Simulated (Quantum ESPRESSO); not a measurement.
# The valence band of H3CCl as photoemission sees it

Wanted: projected DOS of H3CCl, weighted into photoemission and X-ray emission spectra, at several levels of theory.

Main program and level: Quantum ESPRESSO 7.5; DFT, PBEsol, plane waves, ultrasoft GBRV pseudopotentials, scalar-relativistic, in the first sound run; inputs show where later runs differ.

## 1. The structure

It takes space group Cmc2_1 (No. 36, orthorhombic). Conventional cell: a = 6.501 Å, b = 5.121 Å, c = 7.652 Å, α = 90.00°, β = 90.00°, γ = 90.00°. Nearest to Cl lie 1 C at 1.79 Å. C has 3 H at 1.10 Å and 1 Cl at 1.79 Å nearest. Nearest to H lie 1 C at 1.10 Å. Nearest to H lie 1 C at 1.10 Å. Farther neighbours and most contacts between anions are not listed.

## 2. The base run: self-consistent run

First the self-consistent run; potential, DOS and bands follow from it in later steps.

The input, scf.in:

```
&control
  calculation = 'scf'
  prefix = 'pes'
  outdir = './tmp'
  pseudo_dir = './pp'
  tprnfor = .true.
  tstress = .true.
/
&system
  ibrav = 0
  nat = 10
  ntyp = 3
  ecutwfc = 40.0
  ecutrho = 200.0
  occupations = 'smearing'
  nbnd = 38
  smearing = 'fd'
  degauss = 0.00147
/
&electrons
  conv_thr = 6e-08
  mixing_beta = 0.5
  electron_maxstep = 120
/
ATOMIC_SPECIES
Cl 35.4500 cl_pbesol_v1.4.uspp.F.UPF
C 12.0110 c_pbesol_v1.2.uspp.F.UPF
H 1.0080 h_pbesol_v1.4.uspp.F.UPF
CELL_PARAMETERS angstrom
 3.250369000 -2.560506000 0.000000000
 3.250369000 2.560506000 0.000000000
 0.000000000 0.000000000 7.651655000
ATOMIC_POSITIONS crystal
Cl 0.864263000 0.135737000 0.253132000
Cl 0.135737000 0.864263000 0.753132000
C 0.625140000 0.374860000 0.424152000
C 0.374860000 0.625140000 0.924152000
H 0.515832000 0.207380000 0.503435000
H 0.792620000 0.484168000 0.503435000
H 0.484168000 0.792620000 0.003435000
H 0.207380000 0.515832000 0.003435000
H 0.430208000 0.569792000 0.363546000
H 0.569792000 0.430208000 0.863546000
K_POINTS automatic
6 6 4 0 0 0
```

On the command line:

```bash
OMP_NUM_THREADS=1 mpirun -n 4 pw.x -nk 4 -in scf.in > scf.out
```

What it wrote:

```text
Program PWSCF v.7.5 starts

     This program is part of the open-source Quantum ESPRESSO suite
     for quantum simulation of materials; please cite
         "P. Giannozzi et al., J. Phys.:Condens. Matter 21 395502 (2009);
         "P. Giannozzi et al., J. Phys.:Condens. Matter 29 465901 (2017);
         "P. Giannozzi et al., J. Chem. Phys. 152 154105 (2020);
          URL
     in publications or presentations arising from this work. More details at

     Parallel version (MPI & OpenMP), running on       4 processor cores
     Number of MPI processes:                 4
     Threads/MPI process:                     1

     MPI processes distributed on     1 nodes
     21528 MiB available memory on the printing compute node when the environment starts

     Current dimensions of program PWSCF are:
     Max number of different atomic species (ntypx) = 10
     Max number of k-points (npk) =  40000
     Max angular momentum in pseudopotentials (lmaxx) =  4
     Message from routine setup:
     using ibrav=0 with symmetry is DISCOURAGED, use correct ibrav instead

     K-points division:     npool     =       4
     Subspace diagonalization in iterative solution of the eigenvalue problem:
     a serial algorithm will be used

     G-vector sticks info
     --------------------
     sticks:   dense  smooth     PW     G-vecs:    dense   smooth      PW
     Sum         947     759    227                41035    29353    4793

     Using Slab Decomposition

     bravais-lattice index     =            0
     lattice parameter (alat)  =       7.8192  a.u.
     unit-cell volume          =     859.4892 (a.u.)^3
     number of atoms/cell      =           10
     number of atomic types    =            3
     number of electrons       =        28.00
     number of Kohn-Sham states=           38
     kinetic-energy cutoff     =      40.0000  Ry
     charge density cutoff     =     200.0000  Ry
     scf convergence threshold =      6.0E-08
     mixing beta               =       0.5000
     number of iterations used =            8  plain     mixing
     Exchange-correlation= SLA  PW   PSX  PSC
                           (   1   4  10   8   0   0   0)

     celldm(1)=   7.819240  celldm(2)=   0.000000  celldm(3)=   0.000000
     celldm(4)=   0.000000  celldm(5)=   0.000000  celldm(6)=   0.000000

     crystal axes: (cart. coord. in units of alat)
               a(1) = (   0.785538  -0.618814   0.000000 )
               a(2) = (   0.785538   0.618814   0.000000 )
               a(3) = (   0.000000   0.000000   1.849225 )

     reciprocal axes: (cart. coord. in units 2 pi/alat)
               b(1) = (  0.636507 -0.807997  0.000000 )
               b(2) = (  0.636507  0.807997 -0.000000 )
               b(3) = ( -0.000000  0.000000  0.540767 )

     PseudoPot. # 1 for Cl read from file:
     ./pp/cl_pbesol_v1.4.uspp.F.UPF
     Pseudo is Ultrasoft + core correction, Zval =  7.0
     Generated by new atomic code, or converted to UPF format
     Using radial grid of  909 points,  6 beta functions with:
                l(1) =   0
                l(2) =   0
                l(3) =   1
                l(4) =   1
                l(5) =   2
                l(6) =   2
     Q(r) pseudized with  8 coefficients,  rinner =    1.300   1.300   1.300
                                                       1.300   1.300

     PseudoPot. # 2 for C  read from file:
     ./pp/c_pbesol_v1.2.uspp.F.UPF
     Pseudo is Ultrasoft + core correction, Zval =  4.0
     Generated by new atomic code, or converted to UPF format
     Using radial grid of  721 points,  4 beta functions with:
                l(1) =   0
                l(2) =   0
                l(3) =   1
                l(4) =   1
     Q(r) pseudized with  8 coefficients,  rinner =    1.100   1.100   1.100

     PseudoPot. # 3 for H  read from file:
     ./pp/h_pbesol_v1.4.uspp.F.UPF
     Pseudo is Ultrasoft, Zval =  1.0
     Generated by new atomic code, or converted to UPF format
     Using radial grid of  615 points,  2 beta functions with:
                l(1) =   0
                l(2) =   0
     Q(r) pseudized with  8 coefficients,  rinner =    0.700

     atomic species   valence    mass     pseudopotential
     Cl                7.00    35.45000     Cl( 1.00)
     C                 4.00    12.01100     C ( 1.00)
     H                 1.00     1.00800     H ( 1.00)

      4 Sym. Ops. (no inversion) found ( 2 have fractional translation)

   Cartesian axes

     site n.     atom                  positions (alat units)
         1        Cl     tau(   1) = (   0.7855376  -0.4508221   0.4680979  )
         2        Cl     tau(   2) = (   0.7855376   0.4508221   1.3927103  )
         3        C      tau(   3) = (   0.7855376  -0.1548768   0.7843523  )
         4        C      tau(   4) = (   0.7855376   0.1548768   1.7089647  )
         5        H      tau(   5) = (   0.5681102  -0.1908744   0.9309644  )
         6        H      tau(   6) = (   1.0029650  -0.1908744   0.9309644  )
         7        H      tau(   7) = (   1.0029650   0.1908744   0.0063521  )
         8        H      tau(   8) = (   0.5681102   0.1908744   0.0063521  )
         9        H      tau(   9) = (   0.7855376   0.0863765   0.6722782  )
        10        H      tau(  10) = (   0.7855376  -0.0863765   1.5968906  )

     number of k points=    39  Fermi-Dirac smearing, width (Ry)=  0.0015
                       cart. coord. in units 2pi/alat
        k(    1) = (   0.0000000   0.0000000   0.0000000), wk =   0.0138889
        k(    2) = (   0.0000000   0.0000000   0.1351918), wk =   0.0277778
        k(    3) = (   0.0000000   0.0000000  -0.2703836), wk =   0.0138889
        k(    4) = (   0.1060845   0.1346662   0.0000000), wk =   0.0555556
        k(    5) = (   0.1060845   0.1346662   0.1351918), wk =   0.1111111
        k(    6) = (   0.1060845   0.1346662  -0.2703836), wk =   0.0555556
        k(    7) = (   0.2121689   0.2693324   0.0000000), wk =   0.0555556
        k(    8) = (   0.2121689   0.2693324   0.1351918), wk =   0.1111111
        k(    9) = (   0.2121689   0.2693324  -0.2703836), wk =   0.0555556
        k(   10) = (  -0.3182534  -0.4039986   0.0000000), wk =   0.0277778
        k(   11) = (  -0.3182534  -0.4039986   0.1351918), wk =   0.0555556
        k(   12) = (  -0.3182534  -0.4039986  -0.2703836), wk =   0.0277778
        k(   13) = (   0.2121689   0.0000000   0.0000000), wk =   0.0277778
        k(   14) = (   0.2121689   0.0000000   0.1351918), wk =   0.0555556
        k(   15) = (   0.2121689   0.0000000  -0.2703836), wk =   0.0277778
[...]
14.8335  15.0399  15.3468  15.3740  15.8419  16.1904

          k = 0.0000 0.0000-0.2704 (  3626 PWs)   bands (ev):

   -15.8159 -15.8159 -10.9095 -10.9095  -5.2287  -5.2287  -4.7427  -4.7427
    -4.4846  -4.4846  -1.7339  -1.7339  -1.4521  -1.4521   4.4471   4.4471
     6.5549   6.5549   8.3043   8.3043   9.0615   9.0615  10.0970  10.0970
    10.3462  10.3462  11.4506  11.4506  12.2729  12.2729  12.9975  12.9975
    14.3159  14.3159  15.1784  15.1784  16.4343  16.4344

          k = 0.1061 0.1347 0.0000 (  3674 PWs)   bands (ev):

   -15.8674 -15.7083 -11.0918 -10.7587  -5.4559  -4.9818  -4.8565  -4.8202
    -4.6624  -4.4713  -1.7520  -1.6333  -1.5112  -1.3348   4.4594   5.5044
     5.7513   6.6822   7.6974   8.1467   9.0537   9.1516   9.2169   9.5335
    10.4443  11.0244  11.5346  11.9045  12.0659  12.3827  13.6299  14.4207
    14.7026  14.9882  15.3583  15.8963  16.3627  16.5973

          k = 0.1061 0.1347 0.1352 (  3662 PWs)   bands (ev):

[...]
14.6420  15.0119  15.3633  15.8763  16.1572  16.7753

          k = 0.1061 0.1347-0.2704 (  3656 PWs)   bands (ev):

[...]
14.8826  14.8826  15.2429  15.2429  16.6615  16.6616

          k = 0.2122 0.2693 0.0000 (  3685 PWs)   bands (ev):

[...]
14.3055  14.7438  15.9920  16.3077  16.6597  17.2715

          k = 0.2122 0.2693 0.1352 (  3663 PWs)   bands (ev):

[...]
14.6119  15.1659  15.7599  16.1177  16.4839  16.9022

          k = 0.2122 0.2693-0.2704 (  3662 PWs)   bands (ev):

[...]
15.0951  15.0951  15.8947  15.8947  16.2598  16.2598

          k =-0.3183-0.4040 0.0000 (  3674 PWs)   bands (ev):

[...]
14.6227  14.8940  15.9296  16.0512  16.6648  17.3584

          k =-0.3183-0.4040 0.1352 (  3682 PWs)   bands (ev):

[...]
14.7114  14.9814  15.7727  16.1360  16.2805  16.8364

          k =-0.3183-0.4040-0.2704 (  3668 PWs)   bands (ev):

[...]
15.0326  15.0326  15.2962  15.2962  16.4384  16.4385

          k = 0.2122 0.0000 0.0000 (  3663 PWs)   bands (ev):

[...]
14.8340  14.9593  15.3246  16.1266  16.8853  17.0558

          k = 0.2122 0.0000 0.1352 (  3672 PWs)   bands (ev):

[...]
14.8297  15.0791  15.4852  15.8463  16.2199  16.3970

          k = 0.2122 0.0000-0.2704 (  3648 PWs)   bands (ev):

[...]
14.9465  14.9465  15.5590  15.5590  16.0689  16.0689

          k = 0.3183 0.1347 0.0000 (  3673 PWs)   bands (ev):

[...]
14.8457  15.0654  15.6695  16.3960  16.6168  16.9303

          k = 0.3183 0.1347 0.1352 (  3667 PWs)   bands (ev):

[...]
k = 0.3183 0.1347-0.2704 (  3660 PWs)   bands (ev):

[...]
k =-0.2122-0.5387 0.0000 (  3676 PWs)   bands (ev):

[...]
k =-0.2122-0.5387 0.1352 (  3674 PWs)   bands (ev):

[...]
k =-0.2122-0.5387-0.2704 (  3656 PWs)   bands (ev):

[...]
k =-0.1061-0.4040 0.0000 (  3678 PWs)   bands (ev):

[...]
k =-0.1061-0.4040 0.1352 (  3674 PWs)   bands (ev):

[...]
k =-0.1061-0.4040-0.2704 (  3684 PWs)   bands (ev):

[...]
k = 0.0000-0.2693 0.0000 (  3660 PWs)   bands (ev):

[...]
k = 0.0000-0.2693 0.1352 (  3668 PWs)   bands (ev):

[...]
k = 0.0000-0.2693-0.2704 (  3690 PWs)   bands (ev):

[...]
k = 0.4243 0.0000 0.0000 (  3678 PWs)   bands (ev):

[...]
k = 0.4243 0.0000 0.1352 (  3670 PWs)   bands (ev):

[...]
k = 0.4243 0.0000-0.2704 (  3684 PWs)   bands (ev):

[...]
k =-0.1061-0.6733 0.0000 (  3690 PWs)   bands (ev):

[...]
k =-0.1061-0.6733 0.1352 (  3676 PWs)   bands (ev):

[...]
k =-0.1061-0.6733-0.2704 (  3682 PWs)   bands (ev):

[...]
k =-0.0000-0.5387 0.0000 (  3666 PWs)   bands (ev):

[...]
k =-0.0000-0.5387 0.1352 (  3682 PWs)   bands (ev):

[...]
14.5386  15.2953  15.3560  15.9210  15.9371  16.9947

          k =-0.0000-0.5387-0.2704 (  3688 PWs)   bands (ev):

[...]
15.0490  15.0490  15.6637  15.6637  15.8530  15.8530

          k =-0.6365 0.0000 0.0000 (  3670 PWs)   bands (ev):

[...]
14.8402  14.9266  15.6513  15.7099  16.1078  16.2944

          k =-0.6365 0.0000 0.1352 (  3696 PWs)   bands (ev):

   -15.6849 -15.6239 -10.8918 -10.8514  -5.7276  -5.3859  -5.2141  -5.1277
    -4.6837  -4.6484  -2.1070  -2.0203  -1.6708  -1.3662   4.8423   4.9418
     7.1301   7.6065   7.7344   7.9919   8.2560   9.1378  10.2409  10.7218
    10.9915  11.0166  13.2590  13.3594  13.4015  13.5944  13.8181  14.1346
    14.8839  15.1149  15.5779  15.7273  15.8313  16.1807

          k =-0.6365 0.0000-0.2704 (  3692 PWs)   bands (ev):

   -15.6546 -15.6546 -10.8709 -10.8709  -5.5689  -5.5689  -5.2088  -5.2088
    -4.6226  -4.6226  -1.8918  -1.8918  -1.6847  -1.6847   4.7116   4.7116
     7.6447   7.6447   7.7941   7.7941   9.3352   9.3352   9.9706   9.9706
    10.5805  10.5805  13.5637  13.5637  13.5925  13.5925  13.9408  13.9408
    15.1205  15.1205  15.4288  15.4288  15.8832  15.8832

     the Fermi energy is     0.7273 ev

!    total energy              =     -96.42744225 Ry
     estimated scf accuracy    <          2.4E-09 Ry
     smearing contrib. (-TS)   =       0.00000000 Ry
     internal energy E=F+TS    =     -96.42744225 Ry

     The total energy is F=E-TS. E is the sum of the following terms:
     one-electron contribution =     -35.27780989 Ry
     hartree contribution      =      26.03777273 Ry
     xc contribution           =     -29.91220027 Ry
     ewald contribution        =     -57.27520481 Ry

     convergence has been achieved in   8 iterations

     negative rho (up, down):  2.995E-02 0.000E+00

     Forces acting on atoms (cartesian axes, Ry/au):

     atom    1 type  1   force =    -0.00000000    0.00301722    0.00316081
     atom    2 type  1   force =     0.00000000   -0.00301722    0.00316081
     atom    3 type  2   force =     0.00000000   -0.00301486   -0.01176694
     atom    4 type  2   force =    -0.00000000    0.00301486   -0.01176694
     atom    5 type  3   force =    -0.00848497   -0.00039557    0.00408581
     atom    6 type  3   force =     0.00848497   -0.00039557    0.00408581
     atom    7 type  3   force =     0.00848497    0.00039557    0.00408581
     atom    8 type  3   force =    -0.00848497    0.00039557    0.00408581
     atom    9 type  3   force =    -0.00000000    0.00108908    0.00043450
     atom   10 type  3   force =     0.00000000   -0.00108908    0.00043450

     Total force =     0.026295     Total SCF correction =     0.000039

     Computing stress (Cartesian axis) and pressure

     negative rho (up, down):  2.995E-02 0.000E+00
          total   stress  (Ry/bohr**3)                   (kbar)     P=        0.80
   0.00005250  -0.00000000   0.00000000            7.72       -0.00        0.00
  -0.00000000  -0.00002376   0.00000000           -0.00       -3.50        0.00
   0.00000000   0.00000000  -0.00001238            0.00        0.00       -1.82

     XML data file, charge density, pseudopotentials, collected wavefunctions

     Called by init_run:

     Called by electrons:

     Called by c_bands:

     Called by *egterg:

     Called by h_psi:
                                        0.00s GPU  (     393 calls)

     General routines

     Parallel routines

=------------------------------------------------------------------------------=
   JOB DONE.
=------------------------------------------------------------------------------=
```

Run time: 20 s. Hardware: 4 MPI ranks of Arm Neoverse V1, shared host.

Numbers from this step:

```
free energy       : -1311.9622 eV
Fermi energy      : 0.7273 eV
pressure          : 0.08 GPa
gap on the k-mesh : 5.431 eV
```

At this level the gap is 5.43 eV on the k-mesh of the self-consistent run, which can miss the band edges.

(Continued in part 2 of 8.)

[Logs are printed without paths, hosts, clocks, repeated set-up lines and the standing remarks that a program may print on its own settings, such as how far it seeks lower states.]

[Hosts, paths, dates, database ids (printed as entryN), source tags and the programs' standing remarks are cut or masked in the printed files.]

[Maps of the electrostatic potential energy from the unnamed code leave out the sawtooth potential of an applied field or a dipole correction, so their vacuum need not be flat; work functions include it.]

[Peak lists hold at most the 14 tallest peaks of each spectrum; further lines can be left out.]
